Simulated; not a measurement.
# Decaying states in the gap of KRbInAgF6

Wanted: the relaxed cell of KRbInAgF6, its band edges and its decay constants. It is built by putting K for part of the Rb in the Rb2InAgF6 structure of space group Fm-3m, with the volume rescaled by atomic radii. The parent structure comes from the Materials Project.

Main program and level: unnamed code; r2SCAN DFT, plane waves, PAW files, in the first sound run; inputs show where later runs differ.

The structure was built from a prototype and need not be the compound's stable phase.

## (1) The starting structure

Symmetry: F-43m, No. 216, cubic system. Conventional cell: a = 8.998 Å, b = 8.998 Å, c = 8.998 Å, α = 90.00°, β = 90.00°, γ = 90.00°. Nearest to K lie 12 F at 3.19 Å. Rb has 12 F at 3.19 Å nearest. Nearest to In lie 6 F at 2.08 Å. Nearest to Ag lie 6 F at 2.41 Å. Nearest to F lie 1 In at 2.08 Å and 1 Ag at 2.41 Å and 2 Rb at 3.19 Å and 2 K at 3.19 Å. It derives from Rb2InAgF6. K for part of the Rb in the Rb2InAgF6 structure of space group Fm-3m. Farther neighbours and most contacts between anions are not listed.

## (2) Relaxing the new crystal

The substituted atoms don't fit the parent's cell, so cell and atoms relax together. A small smearing keeps the run stable in case the gap closes on the way.

File input.yaml:

```yaml
crystal:
  lattice:
    - [0.0, 4.4991916503, 4.4991916503]
    - [4.4991916503, 0.0, 4.4991916503]
    - [4.4991916503, 4.4991916503, 0.0]
  atoms:
    - { symbol: K, position: [0.25, 0.25, 0.25] }
    - { symbol: Rb, position: [0.75, 0.75, 0.75] }
    - { symbol: In, position: [0.0, 0.0, 0.0] }
    - { symbol: Ag, position: [0.5, 0.5, 0.5] }
    - { symbol: F, position: [0.231629, 0.231629, 0.768371] }
    - { symbol: F, position: [0.231629, 0.768371, 0.768371] }
    - { symbol: F, position: [0.768371, 0.768371, 0.231629] }
    - { symbol: F, position: [0.231629, 0.768371, 0.231629] }
    - { symbol: F, position: [0.768371, 0.231629, 0.768371] }
    - { symbol: F, position: [0.768371, 0.231629, 0.231629] }
kpoints:
  mp_grid: { grid: [4, 4, 4] }
scf:
  occupations: { method: gaussian, width: 0.03 }
hamiltonian:
  xc: r2scan
output:
  forces: true
  stress: true
relax:
  f_tol: 0.02
  max_steps: 60
  cell: {}
```

Run with:

```console
$ dft run input.yaml --threads 2 --pin off --max-ram 4096MiB --backend cpu --events-out ev --progress --plain --runs-dir out
```

Numbers of over 12 decimals in the logs are rounded to 6 here.

The log of the run:

```text
Engine: dft, aarch64-unknown-linux-gnu
Pseudopotentials: kind: paw
Pseudopotential: K, paw, valence charge 9, recommended cutoff 500 eV (meta_gga), K.paw
Pseudopotential: Rb, paw, valence charge 9, recommended cutoff 500 eV (meta_gga), Rb.paw
Pseudopotential: In, paw, valence charge 13, recommended cutoff 500 eV (meta_gga), In.paw
Pseudopotential: Ag, paw, valence charge 19, recommended cutoff 500 eV (meta_gga), Ag.paw
Pseudopotential: F, paw, valence charge 7, recommended cutoff 500 eV (meta_gga), F.paw
Functional definition: r2SCAN
  parameter k0 = 0.174
  parameter k1 = 0.065
  parameter a1 = 4.9479
  exchange = r2scan_x(k0 = k0, k1 = k1, a1 = a1)
  correlation = r2scan_c
Crystal: 10 atoms, lattice volume = 182.152 Å³
Basis set: ecut = 500 eV, 4645 PW (Γ), exchange–correlation on 192×192×192 points (64 copies of the dense FFT grid, shifted against one another)
Bands: 56, of which v1, the nominal top of the filled ones, is band 46 counted from 1 (45 counted from 0)
Symmetry: 24 space group operations
Space group: F-43m (ITA 216), of the structure as read, at distance tolerance 5.7e-5 Å
k-points: 8 of 64 (time reversal used)
Non-local potential: K, projectors of the file, l = 0: 3, l = 1: 2, l = 2: 2
Non-local potential: Rb, projectors of the file, l = 0: 3, l = 1: 2, l = 2: 2
Non-local potential: In, projectors of the file, l = 0: 2, l = 1: 2, l = 2: 2, l = 3: 2
Non-local potential: Ag, projectors of the file, l = 0: 3, l = 1: 2, l = 2: 2, l = 3: 1
Non-local potential: F, projectors of the file, l = 0: 2, l = 1: 2, l = 2: 1
PAW form: soft (Blöchl's): semilocal exchange-correlation on the pseudo side does not see the compensation charge
PAW frozen core: K, regenerated for the run's functional (the file was generated under x = pbe(κ = 0.804, μ = 0.219515), c = pbe(β = 0.066725))
PAW frozen core: Rb, regenerated for the run's functional (the file was generated under x = pbe(κ = 0.804, μ = 0.219515), c = pbe(β = 0.066725))
PAW frozen core: In, regenerated for the run's functional (the file was generated under x = pbe(κ = 0.804, μ = 0.219515), c = pbe(β = 0.066725))
PAW frozen core: Ag, regenerated for the run's functional (the file was generated under x = pbe(κ = 0.804, μ = 0.219515), c = pbe(β = 0.066725))
PAW frozen core: F, regenerated for the run's functional (the file was generated under x = pbe(κ = 0.804, μ = 0.219515), c = pbe(β = 0.066725))
PAW one-centre angular grid: K, 302 points (default); XC on 160 Gauss nodes
PAW one-centre angular grid: Rb, 302 points (default); XC on 160 Gauss nodes
PAW one-centre angular grid: In, 590 points (default); XC on 289 of its mesh's 2783 points in the sphere
PAW one-centre angular grid: Ag, 590 points (default); XC on 160 Gauss nodes
PAW one-centre angular grid: F, 302 points (default); XC on 160 Gauss nodes
Initial density: superposition of atomic densities (neutral atoms: chi_scale 0, normalization atom), corrected by the library's trained network
Initial wavefunctions: pseudopotential atomic-orbital guess
Functional: x = r2scan, c = r2scan; τ floored in thin density (d = 2e-4 eV/Å³)
SCF iter   1: F=—  HF=-22903.153863 eV  |F-HF|=—  |Δ(HF+E_count)|=         —  Δρ=9.37e-3  dr2=1.43e-1  dr2_τ=1.75e-1  ethr=1.77e-3  ⟨swp⟩=7.6  Hψ=1855  notcnv=0  defer=4
preconditioner: auto → Resta (q_TF=auto, 2.435 Å⁻¹)  ε∞=3.2  [insulator: Δε(μ)=2.637 eV  Ē_g=16.871 eV  σ=0.030 eV  W_gap=1.00  n_scr=58 (ndim 8)  ℏωp=24.9 eV  f_vac=0.139  D(μ)=0.00/eV (n_scr^D=0)  ε∞_Penn≈3.2]
SCF iter   2: F=—  HF=-22903.263404 eV  |F-HF|=—  |Δ(HF+E_count)|=   1.10e-1  Δρ=4.27e-3  dr2=1.76e-2  dr2_τ=3.03e-3  ethr=1.55e-4  ⟨swp⟩=3.2  Hψ=948  notcnv=0  defer=27
SCF iter   3: F=—  HF=-22903.261376 eV  |F-HF|=—  |Δ(HF+E_count)|=   2.03e-3  Δρ=1.46e-3  dr2=3.11e-3  dr2_τ=2.82e-4  ethr=1.92e-5  ⟨swp⟩=3.6  Hψ=807  notcnv=0  defer=11
automatic band count: iteration 3 solves 54 bands in place of 56: the levels show a gap, and the empty bands left out lie too high to hold charge; the band table lists the bands solved (type scf.n_extra_bands for more)
SCF iter   4: F=—  HF=-22903.260648 eV  |F-HF|=—  |Δ(HF+E_count)|=   7.27e-4  Δρ=3.55e-4  dr2=1.58e-4  dr2_τ=1.94e-5  ethr=3.38e-6  ⟨swp⟩=2.6  Hψ=739  notcnv=0  defer=11
SCF iter   5: F=—  HF=-22903.260662 eV  |F-HF|=—  |Δ(HF+E_count)|=   1.36e-5  Δρ=1.40e-4  dr2=3.48e-5  dr2_τ=2.67e-6  ethr=1.72e-7  ⟨swp⟩=2.0  Hψ=604  notcnv=0  defer=11
SCF iter   6: F=—  HF=-22903.260481 eV  |F-HF|=—  |Δ(HF+E_count)|=   1.81e-4  Δρ=3.09e-5  dr2=2.54e-6  dr2_τ=2.21e-7  ethr=3.79e-8  ⟨swp⟩=2.0  Hψ=791  notcnv=0  defer=11
SCF iter   7: F=—  HF=-22903.260481 eV  |F-HF|=—  |Δ(HF+E_count)|=   6.18e-7  Δρ=8.82e-6  dr2=1.65e-7  dr2_τ=1.86e-8  ethr=2.76e-9  ⟨swp⟩=2.0  Hψ=757  notcnv=0  defer=11
SCF iter   8: F=-22903.260481 eV  HF=-22903.260481 eV  |F-HF|=4.07e-10  |Δ(HF+E_count)|=   6.85e-8  Δρ=1.98e-6  dr2=8.17e-9  dr2_τ=7.48e-10  ethr=1.09e-10  ⟨swp⟩=4.0  Hψ=1409  notcnv=0
SCF 1 converged in 8 iterations: F = -22903.260481 eV  dr2 = 8.17e-9
  greatest PAW one-centre occupation: 1.003 electrons in one spin orbital (limit 2), on the Ag atom at site 3 (counted from 0), in its partial waves of l = 1
relax step   1: F+E_penalty+E_count = -22903.26048123 eV  Δ(F+E_penalty+E_count) = +0.000e0 eV  max|allowed force component| = 3.925e-2 eV/Å  Δτ_max = 0.0000 Å  P = -1.835 GPa  Ω = 182.152 Å³  (8 SCF iters, dr2 threshold 1.00e-7 eV, accepted)
Crystal: 10 atoms, lattice volume = 175.659 Å³
Basis set: ecut = 500 eV, 4477 PW (Γ), exchange–correlation on 192×192×192 points (64 copies of the dense FFT grid, shifted against one another)
Initial density: handed on by an earlier stage of this run
Initial wavefunctions: those handed on with the density
iter 1 solved again at ethr=3.15e-5 eV; its pass at ethr=3.10e-3 eV (dr2=2.90e-2 eV) is discarded
SCF iter   1: F=—  HF=-22903.237505 eV  |F-HF|=—  |Δ(HF+E_count)|=         —  Δρ=3.88e-3  dr2=2.84e-2  dr2_τ=1.51e-1  ethr=3.15e-5  ⟨swp⟩=2.2  Hψ=1980  notcnv=0
automatic band count: iteration 1 solves 53 bands in place of 56: the levels show a gap, and the empty bands left out lie too high to hold charge; the band table lists the bands solved (type scf.n_extra_bands for more)
preconditioner: auto → Resta (q_TF=auto, 2.450 Å⁻¹)  ε∞=3.4  [insulator: Δε(μ)=2.350 eV  Ē_g=16.238 eV  σ=0.030 eV  W_gap=1.00  n_scr=58 (ndim 8)  ℏωp=25.4 eV  f_vac=0.129  D(μ)=0.00/eV (n_scr^D=0)  ε∞_Penn≈3.4]
SCF iter   2: F=—  HF=-22903.304403 eV  |F-HF|=—  |Δ(HF+E_count)|=   6.69e-2  Δρ=1.78e-3  dr2=3.43e-3  dr2_τ=5.29e-4  ethr=3.09e-5  ⟨swp⟩=3.8  Hψ=918  notcnv=0
SCF iter   3: F=—  HF=-22903.303845 eV  |F-HF|=—  |Δ(HF+E_count)|=   5.57e-4  Δρ=7.64e-4  dr2=8.09e-4  dr2_τ=7.36e-5  ethr=3.73e-6  ⟨swp⟩=3.0  Hψ=836  notcnv=0
SCF iter   4: F=—  HF=-22903.303556 eV  |F-HF|=—  |Δ(HF+E_count)|=   2.90e-4  Δρ=2.08e-4  dr2=6.91e-5  dr2_τ=8.64e-6  ethr=8.79e-7  ⟨swp⟩=2.0  Hψ=717  notcnv=0
SCF iter   5: F=—  HF=-22903.303566 eV  |F-HF|=—  |Δ(HF+E_count)|=   1.00e-5  Δρ=7.18e-5  dr2=6.14e-6  dr2_τ=7.57e-7  ethr=7.51e-8  ⟨swp⟩=2.0  Hψ=641  notcnv=0
SCF iter   6: F=-22903.303571 eV  HF=-22903.303570 eV  |F-HF|=3.16e-7  |Δ(HF+E_count)|=   4.58e-6  Δρ=1.94e-5  dr2=3.80e-7  dr2_τ=5.00e-8  ethr=1.09e-9  ⟨swp⟩=4.1  Hψ=1522  notcnv=0
SCF 2 converged in 6 iterations: F = -22903.303571 eV  dr2 = 3.80e-7
relax step   2: F+E_penalty+E_count = -22903.30357073 eV  Δ(F+E_penalty+E_count) = -4.309e-2 eV  max|allowed force component| = 2.878e-2 eV/Å  Δτ_max = 0.0129 Å  P = -0.175 GPa  Ω = 175.659 Å³  energy of the carried Pulay correction = +3.561e-3 eV  (6 SCF iters, dr2 threshold 1.00e-6 eV, accepted)
Crystal: 10 atoms, lattice volume = 175.215 Å³
iter 1 solved again at ethr=1.86e-7 eV; its pass at ethr=3.10e-3 eV (dr2=1.71e-4 eV) is discarded
SCF iter   1: F=—  HF=-22903.303698 eV  |F-HF|=—  |Δ(HF+E_count)|=         —  Δρ=2.61e-4  dr2=1.23e-4  dr2_τ=8.41e-4  ethr=1.86e-7  ⟨swp⟩=2.0  Hψ=1923  notcnv=0
automatic band count: iteration 1 solves 53 bands in place of 56: the levels show a gap, and the empty bands left out lie too high to hold charge; the band table lists the bands solved (type scf.n_extra_bands for more)
preconditioner: auto → Resta (q_TF=auto, 2.451 Å⁻¹)  ε∞=3.5  [insulator: Δε(μ)=2.258 eV  Ē_g=16.189 eV  σ=0.030 eV  W_gap=1.00  n_scr=58 (ndim 8)  ℏωp=25.4 eV  f_vac=0.131  D(μ)=0.00/eV (n_scr^D=0)  ε∞_Penn≈3.5]
SCF iter   2: F=—  HF=-22903.304301 eV  |F-HF|=—  |Δ(HF+E_count)|=   6.03e-4  Δρ=1.38e-4  dr2=2.51e-5  dr2_τ=2.26e-6  ethr=1.34e-7  ⟨swp⟩=2.0  Hψ=821  notcnv=0
SCF iter   3: F=—  HF=-22903.304102 eV  |F-HF|=—  |Δ(HF+E_count)|=   1.99e-4  Δρ=5.21e-5  dr2=4.38e-6  dr2_τ=4.40e-7  ethr=2.72e-8  ⟨swp⟩=2.0  Hψ=696  notcnv=0
SCF iter   4: F=—  HF=-22903.304102 eV  |F-HF|=—  |Δ(HF+E_count)|=   6.19e-7  Δρ=1.73e-5  dr2=5.23e-7  dr2_τ=5.85e-8  ethr=4.77e-9  ⟨swp⟩=3.0  Hψ=932  notcnv=0
SCF iter   5: F=-22903.304102 eV  HF=-22903.304102 eV  |F-HF|=2.80e-8  |Δ(HF+E_count)|=   1.56e-7  Δρ=5.34e-6  dr2=3.00e-8  dr2_τ=3.62e-9  ethr=8.28e-11  ⟨swp⟩=3.4  Hψ=1849  notcnv=0
SCF 3 converged in 5 iterations: F = -22903.304102 eV  dr2 = 3.00e-8
relax step   3: F+E_penalty+E_count = -22903.30410196 eV  Δ(F+E_penalty+E_count) = -5.312e-4 eV  max|allowed force component| = 6.112e-3 eV/Å  Δτ_max = 0.0009 Å  P = +0.020 GPa  Ω = 175.215 Å³  energy of the carried Pulay correction = +3.813e-3 eV  (5 SCF iters, dr2 threshold 7.61e-8 eV, accepted)
Initial wavefunctions: pseudopotential atomic-orbital guess (no wavefunctions were taken with the density)
iter 1 solved again at ethr=9.30e-8 eV; its pass at ethr=3.10e-3 eV (dr2=8.55e-5 eV) is discarded
SCF iter   1: F=—  HF=-22903.300117 eV  |F-HF|=—  |Δ(HF+E_count)|=         —  Δρ=1.44e-4  dr2=3.70e-6  dr2_τ=1.49e-5  ethr=9.30e-8  ⟨swp⟩=4.2  Hψ=3314  notcnv=0
preconditioner: auto → Resta (q_TF=auto, 2.451 Å⁻¹)  ε∞=3.3  [insulator: Δε(μ)=2.246 eV  Ē_g=16.859 eV  σ=0.030 eV  W_gap=1.00  n_scr=58 (ndim 8)  ℏωp=25.4 eV  f_vac=0.132  D(μ)=0.00/eV (n_scr^D=0)  ε∞_Penn≈3.3]
SCF iter   2: F=—  HF=-22903.299941 eV  |F-HF|=—  |Δ(HF+E_count)|=   1.76e-4  Δρ=7.22e-5  dr2=1.06e-6  dr2_τ=1.73e-6  ethr=4.02e-9  ⟨swp⟩=2.0  Hψ=722  notcnv=0
SCF iter   3: F=—  HF=-22903.299943 eV  |F-HF|=—  |Δ(HF+E_count)|=   2.18e-6  Δρ=1.87e-5  dr2=1.79e-7  dr2_τ=8.46e-8  ethr=1.15e-9  ⟨swp⟩=2.0  Hψ=728  notcnv=0
SCF iter   4: F=—  HF=-22903.299943 eV  |F-HF|=—  |Δ(HF+E_count)|=   2.62e-8  Δρ=1.67e-6  dr2=2.37e-9  dr2_τ=7.84e-10  ethr=1.94e-10  ⟨swp⟩=2.0  Hψ=738  notcnv=0
SCF iter   5: F=—  HF=-22903.299943 eV  |F-HF|=—  |Δ(HF+E_count)|=   1.87e-9  Δρ=4.17e-7  dr2=1.72e-10  dr2_τ=5.17e-11  ethr=2.58e-12  ⟨swp⟩=2.0  Hψ=779  notcnv=0
SCF iter   6: F=-22903.299943 eV  HF=-22903.299943 eV  |F-HF|=1.46e-11  |Δ(HF+E_count)|=  2.36e-10  Δρ=9.36e-8  dr2=1.28e-11  dr2_τ=1.30e-12  ethr=1.00e-12  ⟨swp⟩=5.0  Hψ=1587  notcnv=0
SCF 4 converged in 6 iterations: F = -22903.299943 eV  dr2 = 1.28e-11
relax step   4: F+E_penalty+E_count = -22903.29994323 eV  Δ(F+E_penalty+E_count) = +4.159e-3 eV  max|allowed force component| = 6.045e-3 eV/Å  Δτ_max = 0.0000 Å  P = +0.037 GPa  Ω = 175.215 Å³  stress off target by 3.67e-2 GPa  SCF on the basis re-selected at this cell (its energy is not comparable with the rows above)  (6 SCF iters)
basis re-selected at this cell: Δ(F+E_penalty+E_count) = +4.159e-3 eV, ΔP = +0.017 GPa vs the last step (what re-selecting the basis moved, of the pressure what is left beyond the Pulay correction that the steps carried, after the strain that the cell walked since its last selection, with what the two solves' SCF thresholds leave and, on support functions, any second-order correction that the steps lacked; it is no m [...]
SCF converged after 6 iterations
Free energy (F): -22903.299943 eV
Harris-Foulkes:  -22903.299943 eV  (|F-HF|=1.46e-11)
Internal energy: -22903.299943 eV  (E = F + TS)
E sigma→0 (E₀):  -22903.299943 eV
Fermi energy:    5.903093 eV
--- Per-component energies (eV) ---
  E_band       = -894.665474
  E_kinetic    = 2471.675383
  E_local      = -9767.745927  (includes V_loc(G=0)·N_el)
  E_nonlocal   = 1082.260810
  E_hartree    = 3930.385315
  E_xc         = -1110.217869
  E_vxc        = -1400.112101  (∫ρ·V_xc dr)
  E_paw        = -12760.732340  (= ΣΔE_a)
  E_vpaw       = -1238.771549  (= ΣTr[D̂ρ^β])
  E_aug_tail   = 0.006328  (compensation charges beyond the density's cutoff)
  E_vtau       = 97.250943  (kinetic-family band-sum trace: ∫τ·v_τ [+ j·A + Jᵃ·Aᵃ] dr)
  E_ewald      = -6748.856418
  E_core_change = -0.075227  (= ΣΔE_core)
  E_smearing   = -0.000000  (= −TS)
  E_closure    = 0.000000  (closes the sum)
  Σ components = -22903.299943   (vs F -22903.299943, Δ=0.00e0)
--- Forces (eV/Å), atoms counted from 1 ---
  atom   1  K     -0.00000000     0.00000000     0.00000000
  atom   2  Rb    -0.00000000    -0.00000000    -0.00000000
  atom   3  In     0.00000000     0.00000000     0.00000000
  atom   4  Ag    -0.00000000     0.00000000     0.00000000
  atom   5  F      0.00000000     0.00000000     0.00604479
  atom   6  F     -0.00604479     0.00000000     0.00000000
  atom   7  F     -0.00000000     0.00000000    -0.00604479
  atom   8  F     -0.00000000     0.00604479    -0.00000000
  atom   9  F      0.00000000    -0.00604479     0.00000000
  atom  10  F      0.00604479     0.00000000    -0.00000000
  max |Σ_I F_I| component: 5.13e-18 eV/Å
--- Stress (GPa, compression-positive) ---
        0.036750       0.000000      -0.000000
       -0.000000       0.036750       0.000000
       -0.000000       0.000000       0.036750
  P = ⅓ Tr σ = 0.0367 GPa (0.367 kbar)
--- Relaxed structure (3 steps of the walk, 3 accepted, 1 SCFs on fresh bases) ---
  F+E_penalty+E_count = -22903.29994323 eV   max|allowed force component| = 6.045e-3 eV/Å   (the final SCF, on the basis selected at the relaxed cell)
  cell:  # Å, volume = 175.2151 Å³
    - [0, 4.441338, 4.441338]
    - [4.441338, 0, 4.441338]
    - [4.441338, 4.441338, 0]
  atoms:
    - { symbol: K, position: [0.25, 0.25, 0.25] }
    - { symbol: Rb, position: [0.75, 0.75, 0.75] }
    - { symbol: In, position: [-1.1566900973385734e-19, 1.1807878076997968e-19, 0] }
    - { symbol: Ag, position: [0.5, 0.5, 0.5] }
    - { symbol: F, position: [0.232953, 0.232953, 0.767047] }
    - { symbol: F, position: [0.232953, 0.767047, 0.767047] }
    - { symbol: F, position: [0.767047, 0.767047, 0.232953] }
    - { symbol: F, position: [0.232953, 0.767047, 0.232953] }
    - { symbol: F, position: [0.767047, 0.232953, 0.767047] }
    - { symbol: F, position: [0.767047, 0.232953, 0.232953] }
```

The job ended after 24 s (2 threads of Arm Neoverse V2, shared host; peak memory 0.9 GiB).

Relaxation path:

```csv
step,energy less that of the first step (eV),largest force component (eV/Å),pressure (GPa),volume (Å³)
1,0.0000,0.0393,-1.84,182.15
2,-0.0431,0.0288,-0.17,175.66
3,-0.0436,0.0061,0.02,175.22
4*,-0.0395,0.0060,0.04,175.22
```

Relaxation steps marked * repeat the geometry before them on a plane-wave basis chosen anew for their cell, so energy and pressure can jump there.

Forces are held to the 24 operations that the run works with; a distortion that breaks them can't arise in this run.

```csv
"conventional cell, symmetrised",before,after,change
a (Å),8.998,8.883,-1.3 %
b (Å),8.998,8.883,-1.3 %
c (Å),8.998,8.883,-1.3 %
volume (Å³/atom),18.22,17.52,-3.8 %
```

The atoms that moved most (Å, as changes of fractional coordinates times the final cell):

```csv
atom,dx,dy,dz,length
F10,0.012,0.000,0.000,0.012
F8,0.000,0.012,0.000,0.012
F5,0.000,0.000,0.012,0.012
F7,0.000,0.000,-0.012,0.012
F6,-0.012,0.000,0.000,0.012
F9,0.000,-0.012,0.000,0.012
```

Numbers from this step:

| Property | Result |
| --- | --- |
| free energy | -22903.2999 eV |
| Fermi energy | 5.903 eV |
| pressure | 0.03675 GPa |

The largest force component on a free atom ends at 0.0060 eV/Å.

(Part 1 of 4 ends here.)

[Logs are printed without paths, hosts, clocks, repeated set-up lines and the standing remarks that a program may print on its own settings, such as how far it seeks lower states.]

[Hosts, paths, dates, database ids (printed as entryN), source tags and the programs' standing remarks are cut or masked in the printed files.]
